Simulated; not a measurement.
Records of electronic-structure calculations.

```cif
data_mo4h3
_symmetry_space_group_name_H-M 'P-42m'
_symmetry_Int_Tables_number 111
_cell_length_a 4.0945
_cell_length_b 4.0945
_cell_length_c 4.2533
_cell_angle_alpha 90.000
_cell_angle_beta 90.000
_cell_angle_gamma 90.000
_cell_volume 71.31
loop_
_atom_site_label
_atom_site_type_symbol
_atom_site_symmetry_multiplicity
_atom_site_Wyckoff_symbol
_atom_site_fract_x
_atom_site_fract_y
_atom_site_fract_z
_atom_site_occupancy
Mo1 Mo 4 n 0.25838 0.74162 0.73825 1
H1 H 1 d 0.50000 0.50000 0.00000 1
H2 H 1 c 0.00000 0.00000 0.50000 1
H3 H 1 a 0.00000 0.00000 0.00000 1
_calc_subject 'Mo4H3: relaxing a made-up structure'
_calc_method 'DFT, PBEsol, plane-wave PAW, files of the set soft_1, scalar-relativistic, no spin, cell and ions relaxed at zero pressure; PAW set soft_1 (and 1 further level or step)'
_calc_program 'unnamed code'
_calc_settings_of_one_run 'cutoff 420 eV, 6×6×6 k-mesh, Fermi-Dirac occupations, smearing width 0.05 eV, PAW set soft 1'
_calc_cost '2 runs, 24 s in all on 4 threads of Arm Neoverse V1, shared host (the runs of this entry)'
_calc_notes 'Bands cross the Fermi level, so it is a metal or semimetal at this level. The electron count is odd, which forces that without spin polarisation or a larger cell. The runs have no spin, and magnetism wasn’t tested.'
_calc_space_group_relaxed 'P-42m'
_calc_conventional_cell 'a = 4.094, b = 4.094, c = 4.253 Å; α = 90.0°, β = 90.0°, γ = 90.0°'
_calc_volume_per_atom '10.19 Å³ (guess 11.72)'
```

[Logs are printed without paths, hosts, clocks, repeated set-up lines and the standing remarks that a program may print on its own settings, such as how far it seeks lower states.]

[Hosts, paths, dates, database ids (printed as entryN), source tags and the programs' standing remarks are cut or masked in the printed files.]
